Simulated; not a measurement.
# LaBi (model cell, started as zinc blende): phonon inputs changed

Aim: a phonon run on LaBi (model cell, started as zinc blende) at the usual settings, then tests of other inputs against it.

Calculated with an electronic-structure code; DFT PBEsol, scalar-relativistic, plane waves, PAW.

This is a report of a sequence of runs, with most program output left out.

The structure was built from a prototype and need not be the compound's stable phase.

**1. Starting point**

The structure is cubic, space group F-43m (No. 216). The conventional cell has a = 7.296 Å, b = 7.296 Å, c = 7.296 Å, α = 90.00°, β = 90.00°, γ = 90.00°. Nearest to La lie 4 Bi at 3.16 Å. Nearest to Bi lie 4 La at 3.16 Å. Farther neighbours are not listed.

**2. Modes at Γ**

The cell comes from relaxations at this level that are not shown. The zone centre comes first: it holds the modes that light can see, as far as symmetry allows. The response to a homogeneous field gives the Born charges and the dielectric tensor, and its change with displacement the Raman tensors.

Input file input.yaml:

```yaml
crystal:
  lattice:
    - [0.0, 3.6482230817, 3.6482230817]
    - [3.6482230817, 0.0, 3.6482230817]
    - [3.6482230817, 3.6482230817, 0.0]
  atoms:
    - { symbol: La, position: [0.0, 0.0, 0.0] }
    - { symbol: Bi, position: [0.25, 0.25, 0.25] }
kpoints:
  mp_grid: { grid: [8, 8, 8] }
hamiltonian:
  xc: pbesol
scf:
  occupations: { method: fixed }
output:
  eigenvalues: true
phonons:
  method: dfpt
  dielectric: true
  rigid_motions: translations
  raman: true
```

Run with:

```
> dft run input.yaml --threads 4 --pin off --max-ram 7168MiB --backend cpu --events-out ev --progress --plain --runs-dir out
```

Elapsed: 1.8 min, on 4 threads of Arm Neoverse V2, shared host; peak memory 1.3 GiB.

This step gave:

```yaml
gap_on_the_k_mesh: 1.153 eV
volume_per_atom: 48.56 Å³
sum_rule_residual_before_enforcement: 1.58e-4 eV/Å²
miss_of_the_charge_sum_rule: 1.55e-4 e
estimated_error_of_the_dielectric_tensor: 0.02569
estimated_error_of_the_born_charges: 0.01583 e
point_group: -43m
highest_optical_mode_at_the_zone_centre_no_lo_to_term: 117.3 cm⁻¹
lowest_optical_zone_centre_mode: 117.3 cm⁻¹
mean_high_frequency_dielectric_constant: 9.162
largest_born_charge_third_of_the_trace: 2.916 e
mean_static_dielectric_constant: 12.92
top_of_the_zone_centre_spectrum_with_the_field: 139.3 cm⁻¹
```

Without the LO-TO term. Patterns of degenerate modes are one choice out of their space. The modes at Γ (shares of kinetic energy by element, %):

```
mode  frequency (cm⁻¹)  symmetry  La %  Bi %
   1               0.0  acoustic    40    60
   2               0.0  acoustic    40    60
   3               0.0  acoustic    40    60
   4             117.3        T2    60    40
   5             117.3        T2    60    40
   6             117.3        T2    60    40
```

Displacements in mode 5 (117.3 cm⁻¹), the largest set to 1:
```
La1  0.00  1.00  0.14
Bi2  0.00 -0.66 -0.09
```

Before it was imposed, the acoustic sum rule was missed by 1.6e-4 eV/Å² and the charge sum rule by 1.6e-4 e. Small misses are needed for a sound result but don't prove that mesh and cutoff are converged. The lowest optical mode is real, 117 cm⁻¹.

**3. The dispersion**

Stability and thermal properties need the whole zone. Linear response on a 4×4×4 q mesh gives force constants as far as a supercell of that size would, and the tensors from the zone-centre run are typed in so that the long-range dipole term is interpolated apart.

input.yaml, the sections that differ from step 2:

```yaml
phonons:
  method: dfpt
  qmesh: [4, 4, 4]
  temperatures: { t_max: 1000, t_step: 50 }
  qpath:
    path:
      - [[0.0, 0.0, 0.0], [-0.5, -0.5, 0.0], [-0.375, -0.375, 0.25]]
      - [[-0.375, 0.0, 0.375], [0.0, 0.0, 0.0], [0.0, 0.0, 0.5], [-0.5, -0.25, 0.25], [-0.5, -0.5, 0.0]]
    npoints: 10
  non_analytic_term:
    high_frequency_dielectric_tensor: [[9.162, 0.0, 0.0], [0.0, 9.162, 0.0], [0.0, 0.0, 9.162]]
    born_effective_charges:
      - { species: La, tensor: [[2.9163, 0.0, 0.0], [0.0, 2.9163, 0.0], [0.0, 0.0, 2.9163]] }
      - { species: Bi, tensor: [[-2.9163, 0.0, 0.0], [0.0, -2.9163, 0.0], [0.0, 0.0, -2.9163]] }
    source: "zone-centre run at this cell"
# crystal, kpoints, hamiltonian, scf, output: as in step 2
```

Run time: 3.1 min. Hardware: 4 threads; peak memory 2.3 GiB; 12 min of CPU time.

This step gave:

```yaml
sum_rule_residual_before_enforcement: 2.01e-4 eV/Å²
lowest_frequency_on_the_path: -7.439 cm⁻¹
highest_frequency_on_the_path_or_at_a_solved_wavevector: 139.3 cm⁻¹
lowest_mode_on_the_q_mesh_acoustic_modes_at_gamma_apart: 1.97 cm⁻¹
```

Frequencies (cm⁻¹) solved at each irreducible wavevector; negative means imaginary. Frequencies by wavevector, by row:

```
q in reciprocal lattice units  star  mode 1  mode 2  mode 3  mode 4  mode 5  mode 6
                        0 0 0     1       0       0       0   117.3   117.3   117.3
                     0 0 0.25     8       2       2    45.9   118.7   118.7   133.6
                     0 0 -0.5     4     5.3     5.3    72.4   120.2   120.2   123.2
                  0 0.25 0.25     6    11.4    11.4    51.5   117.7   117.7   131.6
                  0 0.25 -0.5    24    14.9    28.1    75.4   117.2     119   120.2
                 0 0.25 -0.25    12     9.3    28.7    66.3   118.5     120     123
                  0 -0.5 -0.5     3    20.3    20.3      86   114.3   117.9   117.9
              0.25 -0.5 -0.25     6    27.1    30.6    85.2   108.4   119.1   120.1
```

Symmetry leaves 8 wavevectors to solve. The lowest mode among them, the acoustic zeros apart, lies at q = (0, 0, 0.25) and is real, 2.0 cm⁻¹. Between them the interpolated path dips to 7i cm⁻¹.

**4. Test: a path without a q mesh**

The change under test: a path without a q mesh. Against the base run the input also has no typed dielectric and Born tensors and a cap on SCF iterations.

input.yaml, the sections that differ from step 3:

```yaml
scf:
  occupations: { method: fixed }
  max_iter: 70
phonons:
  method: dfpt
  qpath: { path: [[0, 0, 0], [0.5, 0, 0]], npoints: 10 }
# crystal, kpoints, hamiltonian, output: as in step 3
```

Wall time 0.02 s (4 threads); peak memory 0.031 GiB.

The input was rejected at the start.

The program's message: “Error: invalid value for `phonons.qpath`: set with method: dfpt but no qmesh — the dispersion is interpolated from the force constants that qmesh's solves give; without qmesh the run has at most the z …”

The fault put into the input: a path without a q mesh.

**5. Test: Methfessel-Paxton smearing 0.05 eV**

The change under test: Methfessel-Paxton smearing 0.05 eV. Smearing changes how the states near the Fermi level or the gap screen a displacement. Against the base run the input also has a 2×2×2 q mesh and no typed dielectric and Born tensors.

input.yaml, the sections that differ from step 4:

```yaml
scf:
  occupations: { method: methfessel_paxton, width: 0.05 }
phonons:
  method: dfpt
  qmesh: [2, 2, 2]
  temperatures: { t_max: 1000, t_step: 50 }
  qpath:
    path:
      - [[0.0, 0.0, 0.0], [-0.5, -0.5, 0.0], [-0.375, -0.375, 0.25]]
      - [[-0.375, 0.0, 0.375], [0.0, 0.0, 0.0], [0.0, 0.0, 0.5], [-0.5, -0.25, 0.25], [-0.5, -0.5, 0.0]]
    npoints: 10
# crystal, kpoints, hamiltonian, output: as in step 4
```

Wall time 58 s (4 threads); peak memory 1.1 GiB; 3.7 min of CPU time.

This step gave:

```
sum-rule residual before enforcement                       : 4.48e-5 eV/Å²
miss of the charge sum rule                                : 1.69e-4 e
estimated error of the dielectric tensor                   : 0.02568
estimated error of the Born charges                        : 0.01584 e
lowest frequency on the path                               : 0 cm⁻¹
mean frequency                                             : 77.8 cm⁻¹
Debye temperature (second moment)                          : 168 K
logarithmic mean frequency                                 : 56.7 cm⁻¹
largest Born charge (third of the trace)                   : 2.917 e
lowest mode on the q mesh (acoustic modes at Γ apart)      : 5.35 cm⁻¹
zero-point energy per atom                                 : 14.47 meV
heat capacity at 300 K                                     : 24.56 J/(mol atoms K)
vibrational entropy at 300 K                               : 57.60 J/(mol atoms K)
edges of the widest gap between branches, on path and mesh : 86, 106.3 cm⁻¹
```

Frequencies (cm⁻¹) solved at each irreducible wavevector; negative means imaginary. Frequencies by wavevector, by row:

```
q in reciprocal lattice units  star  mode 1  mode 2  mode 3  mode 4  mode 5  mode 6
                        0 0 0     1       0       0       0   117.3   117.3   117.3
                     0 0 -0.5     4     5.3     5.3    72.4   120.2   120.2   123.2
                  0 -0.5 -0.5     3    20.3    20.3      86   114.3   117.9   117.9
```

Without the LO-TO term. Patterns of degenerate modes are one choice out of their space. The modes at Γ (shares of kinetic energy by element, %):

(Unchanged from step 2.)

With Methfessel-Paxton smearing 0.05 eV the modes at Γ move by less than 0.1 cm⁻¹. The gap is many times the width, so the smearing changes the occupations by next to nothing.

**6. Test: symmetry off**

The change under test: symmetry off. The result should not change, only the cost. Against the base run the input also has no typed dielectric and Born tensors and no q mesh.

input.yaml, the sections that differ from step 5:

```yaml
crystal:
  lattice:
    - [0.0, 3.6482230817, 3.6482230817]
    - [3.6482230817, 0.0, 3.6482230817]
    - [3.6482230817, 3.6482230817, 0.0]
  atoms:
    - { symbol: La, position: [0.0, 0.0, 0.0] }
    - { symbol: Bi, position: [0.25, 0.25, 0.25] }
  symmetry: { detect: false }
scf:
  occupations: { method: fixed }
phonons:
  method: dfpt
# kpoints, hamiltonian, output: as in step 5
```

Elapsed: 65 s, on 4 threads; peak memory 1.9 GiB; 4.1 min of CPU time.

Numbers from this step:

```
sum-rule residual before enforcement : 1.56e-4 eV/Å²
```

Without the LO-TO term. Patterns of degenerate modes are one choice out of their space. Modes at Γ, with each element's share of the kinetic energy:

(Unchanged from step 2.)

With symmetry off the modes at Γ move by less than 0.1 cm⁻¹.

**7. What came out**

| Property | Result |
| --- | --- |
| highest optical mode at the zone centre (no LO-TO term), base | 117 cm⁻¹ |
| lowest optical zone-centre mode, base | 117 cm⁻¹ |
| highest optical mode at the zone centre (no LO-TO term), Methfessel-Paxton smearing 0.05 eV | 117 cm⁻¹ |
| lowest optical zone-centre mode, Methfessel-Paxton smearing 0.05 eV | 117 cm⁻¹ |
| highest optical mode at the zone centre (no LO-TO term), symmetry off | 117 cm⁻¹ |
| lowest optical zone-centre mode, symmetry off | 117 cm⁻¹ |

With a path without a q mesh the run was refused at the start: a path without a q mesh. With Methfessel-Paxton smearing 0.05 eV the modes at Γ move by less than 0.1 cm⁻¹. The gap is many times the width, so the smearing changes the occupations by next to nothing. With symmetry off the modes at Γ move by less than 0.1 cm⁻¹. The program warns that the interpolation holds no quadrupole term, so branches close to Γ can be off in this crystal. Spin-orbit coupling is left out, which can matter for the heavy elements here. The starting cell was built on a prototype and not taken from a measurement, so the phase need not exist. These are harmonic frequencies at zero temperature: anharmonic shifts, linewidths and thermal expansion are left out.

[Logs are printed without paths, hosts, clocks, repeated set-up lines and the standing remarks that a program may print on its own settings, such as how far it seeks lower states.]

[Hosts, paths, dates, database ids (printed as entryN), source tags and the programs' standing remarks are cut or masked in the printed files.]
